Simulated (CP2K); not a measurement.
Consider benzimidazole at its PBE geometry (Å).

```xyz
15

C    -2.0425   -0.5101    0.0049
C    -1.8263    0.8845    0.0403
C    -0.5397    1.4230    0.0452
C     0.5205    0.5131    0.0115
N     1.8975    0.6698    0.0067
C     2.4454   -0.5985   -0.0402
N     1.5460   -1.5595   -0.0668
C     0.3223   -0.8926   -0.0312
C    -0.9806   -1.4113   -0.0308
H    -3.0655   -0.8854    0.0041
H    -2.6841    1.5558    0.0648
H    -0.3784    2.5004    0.0731
H     2.4081    1.5450    0.0257
H     3.5221   -0.7463   -0.0499
H    -1.1446   -2.4879   -0.0575
```

Method: CP2K XAS_TDP, all-electron GAPW, PBEh(45%), aug-cc-pVDZ, TDA, GW2X-corrected core level, no relativity.

Q: Predict the bright core excitations at the C K edge.

Leading lines: C1 287.34 eV, C2 287.16 eV, C3 287.25 eV, C4 288.38 eV, C6 288.25 eV and C8 287.92 eV. The leading line of an atom is its first one with 35 % of the strongest within 2.5 eV of its lowest line over the strength cut. Core ionisation energies at this level: C4 292.51, C8 291.93, C3 291.93, C6 293.62, C1 291.62 and C2 291.73 eV.

The first six lines of each atom computed with a strength over 0.0015:

```
                    atom  energy (eV)  states  strength, one atom  above the computed threshold
C1 (bonded to 2 C and H)       287.34       1              0.0495                              
                               288.81       1              0.0026                              
                               289.84       1              0.0101                              
                               291.22       1              0.0019                              
                               291.62       1              0.0024                              
                               292.33       1              0.0024                           yes
C2 (bonded to 2 C and H)       287.16       1              0.0496                              
                               289.23       1              0.0026                              
                               289.83       1              0.0103                              
                               291.31       1              0.0020                              
                               291.49       1              0.0031                              
                               292.49       2              0.0061                           yes
C3 (bonded to 2 C and H)       287.25       1              0.0467                              
                               289.86       1              0.0106                              
                               290.63       1              0.0017                              
                               291.14       1              0.0026                              
                               291.39       1              0.0015                              
                               291.64       1              0.0045                              
C4 (bonded to 2 C and N)       288.38       1              0.0549                              
                               291.43       1              0.0033                              
                               292.00       1              0.0030                              
                               292.21       1              0.0018                              
                               292.44       1              0.0035                              
                               292.96       1              0.0028                           yes
C6 (bonded to 2 N and H)       288.25       1              0.0585                              
                               291.36       1              0.0112                              
                               292.27       1              0.0044                              
                               293.17       1              0.0036                              
                               294.10       1              0.0017                           yes
                               294.17       1              0.0052                           yes
C8 (bonded to 2 C and N)       287.92       1              0.0454                              
                               289.18       1              0.0067                              
                               290.23       1              0.0025                              
                               291.51       1              0.0024                              
                               292.65       1              0.0046                           yes
                               292.81       1              0.0026                           yes
```

Lines are vertical, at one geometry, with no vibrational structure. GW2X ionisation energies and lines can be off by 1 to 2 eV either way, and a good line position may hide errors that cancel. These values hold no scalar relativity, about 0.1 eV for C 1s. Rydberg lines, and the discretised continuum above threshold, depend on the basis and the box.

The run (CP2K, core-level spectrum, PBEh(45%), all-electron, C7H6N2, 15 atoms, basis aug-cc-pVDZ) took 86 s on 2 threads of Arm Neoverse V1, shared host.

[Banner, clock and machine lines of the logs are left out without a mark of their own.]

[Logs are printed without paths, hosts, clocks, repeated set-up lines and the standing remarks that a program may print on its own settings, such as how far it seeks lower states.]

[Hosts, paths, dates, database ids (printed as entryN), source tags and the programs' standing remarks are cut or masked in the printed files.]
